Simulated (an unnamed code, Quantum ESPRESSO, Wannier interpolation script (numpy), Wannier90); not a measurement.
**Turning the moments of free-standing square Co monolayer, spacing 2.65 A**

Aim: see how the Hall vector of free-standing square Co monolayer, spacing 2.65 A follows the direction of the moments.

Main program and level: unnamed code; PBE, plane waves, spinors with spin–orbit coupling; Wannier interpolation.

Report form: the programs' logs are mostly left out.

### Step 1. The starting structure

The cell holds 1 atom: 1 Co. Its edges and angles: a = 2.650 Å, b = 2.650 Å, c = 14.000 Å, α = 90.0°, β = 90.0°, γ = 90.0°. model lattice. Vacuum lies along c.

 

### Step 2. Self-consistent run, the unnamed code

Without spin–orbit coupling the anomalous Hall conductivity of a collinear magnet vanishes, so the run uses two-component states. It also sets the energy scale for the windows of the Wannier step. With the coupling on, the direction of the moments lowers the symmetry and decides which components may be finite. A path through the zone is solved too, as a test for the model.

Starting order: parallel moments, majority spin along (0.00, 0.00, 1.00).

Input file input.yaml:

```yaml
crystal:
  lattice:
    - [2.65, 0.0, 0.0]
    - [0.0, 2.65, 0.0]
    - [0.0, 0.0, 14.0]
  atoms:
    - { symbol: Co, position: [0.0, 0.0, 0.5], spin: 2.0, spin_axis: [0.0, 0.0, 1.0] }
kpoints:
  mp_grid: { grid: [8, 8, 1] }
  band_path:
    path: [[0.0, 0.0, 0.0], [0.0, 0.5, 0.0], [0.5, 0.5, 0.0], [0.0, 0.0, 0.0]]
    npoints: 15
scf:
  occupations: { method: fermi_dirac, width: 0.05 }
  n_extra_bands: 11
  max_iter: 120
hamiltonian:
  xc: pbe
  pseudopotentials: { kind: nc_fr }
magnetization:
  noncollinear: true
  spin_orbit: true
basis:
  ecutwfc: 1040.0
output:
  write_bands: true
  eigenvalues: true
checkpoint:
  write: ck
```

On the command line:

```bash
$ dft run input.yaml --threads 2 --pin off --max-ram 6144MiB --backend cpu --events-out ev --progress --plain --runs-dir out
```

It took 36 s on 2 threads of Arm Neoverse V2, shared host; peak memory 0.88 GiB; 71 s of CPU time.

This step gave:

```
Fermi energy  : -1.798 eV
magnetization : 2.151 μB
```

The run ends ferromagnetic, in the typed pattern.

The cutoff lies under the one recommended for these potentials, to save time; total energies need not be converged at it.

### Step 3. Overlaps and projections

Hall sums need up to millions of k-points, far too many to solve directly. Wannier functions carry the Hamiltonian from a coarse mesh to any point. States in the frozen window are kept exactly on the mesh, and the wide outer window gives the s and p orbitals states to project on.

Trial orbitals: Co 4s, Co 4p and Co 3d (18 spinor functions). The windows are counted from the Fermi energy of the run before: outer to 38.0 eV above it, frozen to 3.0 eV.

input.yaml, the sections that differ from step 2:

```yaml
kpoints:
  mp_grid: { grid: [8, 8, 1] }
checkpoint:
  read: ck
  post_process_only: true
output:
  wannier:
    kmesh: [5, 5, 1]
    projections:
      - { species: Co, l: s, shell: 4 }
      - { species: Co, l: p, shell: 4 }
      - { species: Co, l: d, shell: 3 }
    seedname: w
    disentanglement: { window: [-6.61, 36.2], frozen_window: [-6.61, 1.2] }
# crystal, scf, hamiltonian, magnetization, basis: as in step 2
```

Run time: 3.6 min. Hardware: 2 threads; peak memory 1.9 GiB; 7.1 min of CPU time.

The run warns that some states missed the solver's threshold; the test on the path below shows whether that reached the model.

The run wrote the overlaps, projections and energies for the next step.

### Step 4. Berry-phase sums

Now the model is summed over the zone. Several meshes show the convergence; the finer ones use the symmetry of the state to skip equivalent points.

A script picks the subspace from the projections, lowers the spread by a short descent, and takes spin and orbital operators from the orthonormalised projections. Pairs of states closer than 0.02 eV are damped in the spin and orbital sums (the key broadening serves the optics alone). Meshes are rounded to multiples of the Wannier mesh, and the results are averaged over the point group, which imposes its zeros and equalities. The tops of the windows are set anew from the energies on the Wannier mesh. The cell holds 14.0 Å along the normal, vacuum included. Logs give S/cm of that cell; tables and results give the sheet's conductance, and components with a current or field along the normal have no meaning. The axis is that of the majority spin, which the programs print as a positive magnetization.

Input file berry.in:

```
seed = w
model = projections
fermi_energy = -1.79762
temperature = 300
threads = 2
electrons = 9
moments = 0.000 -0.000 2.082
meshes = 60 60 1  130 130 1  200 200 1
reduce_mesh = true
outer_window = -6.61 36.17
frozen_window = -6.61 1.20
subspace_iterations = 15
spread_steps = 150
start = atomic
broadening = 0.1
plane = -0.5 -0.5 -0.0  1 0 0  0 1 0
plane_points = 61
node_window = 0.2
node_mesh = 14
tight_binding_limit = true
bands_file = bands.tsv
path = 0 0 0  0 0.5 0  0.5 0.5 0  0 0 0
check_window = 1.5
```

On the command line:

```bash
$ python berry.py berry.in
```

Run time: 7.2 s. Hardware: 2 threads; peak memory 0.23 GiB.

Counting electrons on the dense mesh moves the Fermi energy by +43 meV from the typed one; the mesh and smearing of the self-consistent run and the miss of the model all enter. All sums of the script use the moved value.

The model follows the run's bands within 1.5 eV of the Fermi energy to 23 meV r.m.s. and 174 meV at worst, inside the 50 and 400 meV that were set as limits.

On the meshes from coarse to fine the Hall conductance at 300 K reads 0.293, 0.296 and 0.294 e²/h. The last step changes it by under 1 %, so at the Fermi energy the sum has settled for this model.

On the meshes from coarse to fine the spin Hall component z:xy at 300 K reads 0.129, 0.124 and 0.126 (hbar/e) e²/h. The last step changes it by about 2 %, so at the Fermi energy the sum has settled for this model.

T = 300 K, mesh [200, 200, 1]. The anomalous Hall conductivity, xy by shift of the Fermi energy, zero at the neutral filling:

shift of the Fermi energy (eV), anomalous Hall conductivity, xy (e²/h) and a bar from the least value:
```
    -1.50      -0.22 ###################
    -1.40      -0.21 ###################
    -1.35      -0.21 ###################
    -1.25      -0.23 ###################
    -1.20      -0.25 ##################
    -1.10      -0.27 ##################
    -1.00      -0.19 ###################
    -0.95      -0.30 ##################
    -0.85      -0.75 ##############
    -0.75      -2.02 ####
    -0.70      -2.53 
    -0.60      -1.45 #########
    -0.55      -0.89 #############
    -0.45      -0.35 ##################
    -0.35      -0.09 ####################
    -0.30       0.01 #####################
    -0.20       0.10 #####################
    -0.10       0.17 ######################
    -0.05       0.23 ######################
     0.00       0.29 #######################
     0.05       0.38 #######################
     0.10       0.47 ########################
     0.20       0.26 ######################
     0.30      -0.07 ####################
     0.35       0.48 ########################
     0.45       1.19 ##############################
     0.55       0.65 ##########################
     0.60       0.42 ########################
     0.70       0.23 ######################
     0.75       0.19 ######################
     0.85       0.13 #####################
     0.95       0.08 #####################
     1.00       0.00 ####################
     1.10       0.00 ####################
     1.20       0.06 #####################
     1.25       0.06 #####################
     1.35       0.05 #####################
     1.40       0.05 #####################
     1.50       0.05 #####################
```

T = 300 K, mesh [200, 200, 1]. Table of spin Hall conductivity, z:xy by shift of the Fermi energy, zero at the neutral filling:

shift of the Fermi energy (eV), spin Hall conductivity, z:xy ((hbar/e) e²/h) and a bar from the least value:
```
    -1.50       0.03 ####################
    -1.35      -0.01 ####################
    -1.20      -0.04 ###################
    -1.05      -0.15 #################
    -0.95      -0.25 ###############
    -0.80      -0.63 ########
    -0.65      -1.07 
    -0.50      -0.24 ###############
    -0.35      -0.08 ##################
    -0.20       0.00 ####################
    -0.05       0.09 #####################
     0.00       0.13 ######################
     0.05       0.16 #######################
     0.20       0.08 #####################
     0.35       0.20 #######################
     0.50       0.56 ##############################
     0.65       0.17 #######################
     0.80       0.10 #####################
     0.95       0.07 #####################
     1.05       0.09 #####################
     1.20       0.04 #####################
     1.35       0.04 ####################
     1.50       0.03 ####################
```

### Step 5. The state with spin–orbit coupling, the unnamed code

The moments are set along another axis, and the chain is run anew.

Starting order: parallel moments, majority spin along (1.00, 0.00, 0.00).

input.yaml, the sections that differ from step 3:

```yaml
crystal:
  lattice:
    - [2.65, 0.0, 0.0]
    - [0.0, 2.65, 0.0]
    - [0.0, 0.0, 14.0]
  atoms:
    - { symbol: Co, position: [0.0, 0.0, 0.5], spin: 2.0, spin_axis: [1.0, 0.0, 0.0] }
kpoints:
  mp_grid: { grid: [8, 8, 1] }
  band_path:
    path: [[0.0, 0.0, 0.0], [0.0, 0.5, 0.0], [0.5, 0.5, 0.0], [0.0, 0.0, 0.0]]
    npoints: 15
output:
  write_bands: true
  eigenvalues: true
checkpoint:
  write: ck
# scf, hamiltonian, magnetization, basis: as in step 3
```

On the command line:

```bash
$ dft run input.yaml --threads 2 --pin off --max-ram 6144MiB --backend cpu --events-out ev --progress --plain --runs-dir out
```

Run time: 46 s. Hardware: 2 threads; peak memory 0.96 GiB.

Numbers from this step:

| Item | Value |
| --- | --- |
| Fermi energy | -1.802 eV |
| magnetization | 2.152 μB |

The run ends ferromagnetic, in the typed pattern.

### Step 6. Wannier functions

The Wannier step is made anew for this run.

Trial orbitals: Co 4s, Co 4p and Co 3d (18 spinor functions). The windows are counted from the Fermi energy of the run before: outer to 38.0 eV above it, frozen to 3.0 eV.

input.yaml, the sections that differ from step 5:

```yaml
kpoints:
  mp_grid: { grid: [8, 8, 1] }
checkpoint:
  read: ck
  post_process_only: true
output:
  wannier:
    kmesh: [5, 5, 1]
    projections:
      - { species: Co, l: s, shell: 4 }
      - { species: Co, l: p, shell: 4 }
      - { species: Co, l: d, shell: 3 }
    seedname: w
    disentanglement:
      window: [-6.61, 36.2]
      frozen_window: [-6.61, 1.2]
      conv_tol: 1.0e-07
      mix: 0.5
    minimise: true
    conv_tol: 1.0e-05
    max_iter: 1500
    write_tb: true
    ahc: { kmesh: [20, 20, 1], sigma_tolerance_s_per_cm: 25.0 }
# crystal, scf, hamiltonian, magnetization, basis: as in step 5
```

Run time: 4.5 min. Hardware: 2 threads; peak memory 2.1 GiB.

Read from the output:

```
gauge-invariant spread                         : 13.74 Å²
total spread                                   : 17.32 Å²
line searches of the spread                    : 46
subspace iterations                            : 64
mean miss of frozen states between mesh points : 0.02828 eV
```

The run warns that some states missed the solver's threshold; the test on the path below shows whether that reached the model.

### Step 7. Berry-phase sums

The script again builds its own model from the overlaps and sums it.

Edit berry.in of step 4 so:

```diff
@@ -2,3 +2,3 @@
 model = projections
-fermi_energy = -1.79762
+fermi_energy = -1.80165
 temperature = 300
@@ -6,3 +6,3 @@
 electrons = 9
-moments = 0.000 -0.000 2.082
+moments = 2.083 -0.000 0.000
 meshes = 60 60 1  130 130 1  200 200 1
@@ -14,2 +14,3 @@
 start = atomic
+l_leaves_out = 2  # p shells of the metals
 broadening = 0.1
```

On the command line:

```bash
$ python berry.py berry.in
```

Elapsed: 9.2 s, on 2 threads; peak memory 0.23 GiB.

Counting electrons on the dense mesh moves the Fermi energy by +46 meV from the typed one; the mesh and smearing of the self-consistent run and the miss of the model all enter. All sums of the script use the moved value.

The model follows the run's bands within 1.5 eV of the Fermi energy to 23 meV r.m.s. and 174 meV at worst, inside the 50 and 400 meV that were set as limits.

The magnetic point group allows no Hall current in the plane, so the Hall and Nernst sums vanish at every filling.

### Step 8. The runs together

```tsv
run	Hall conductance, xy (e²/h)	miss along the path near the Fermi energy, r.m.s. (eV)	core-minutes
spin along (0.00, 0.00, 1.00)	0.294	0.0228	8.7
spin along (1.00, 0.00, 0.00)	0	0.0225	11
```

### Step 9. Results

```
Hall conductance, xy, spin along (0.00, 0.00, 1.00) : 0.294 e²/h
Hall conductance, xy, spin along (1.00, 0.00, 0.00) : 0 e²/h
```

The sheet's Hall conductance is 0.294 e²/h with the spin along the normal and 0 e²/h with it in the plane, where the symmetry of this direction forbids it at every filling. The key l_leaves_out is set in some of the runs alone, so the orbital Hall values in their logs rest on different operators. Some of the Wannier steps also ran the program's own minimisation, which adds to their cost and isn't used in the sums. The free energy is lowest for spin along (1.00, 0.00, 0.00), by 1.1 meV a cell; on these meshes that difference is a rough guide at best. Only the intrinsic part is computed; wherever there are carriers, scattering adds side-jump and skew parts of either sign. The typed magnetic state was kept; it was not shown to be the lowest, and a real sample may order otherwise. The atoms were not relaxed.

[Logs and program files are shortened in this print: banners, set-up blocks, solver, clock and traceback lines can be left out without a mark of their own.]

[Logs are printed without paths, hosts, clocks, repeated set-up lines and the standing remarks that a program may print on its own settings, such as how far it seeks lower states.]

[Hosts, paths, dates, database ids (printed as entryN), source tags and the programs' standing remarks are cut or masked in the printed files.]

[Where a cell is said to come from a database of computed structures, the database is the Materials Project.]

[Lattice constants of own cells that a recipe calls measured were typed without a cited source.]

[This study's Quantum ESPRESSO runs used version 7.5.]
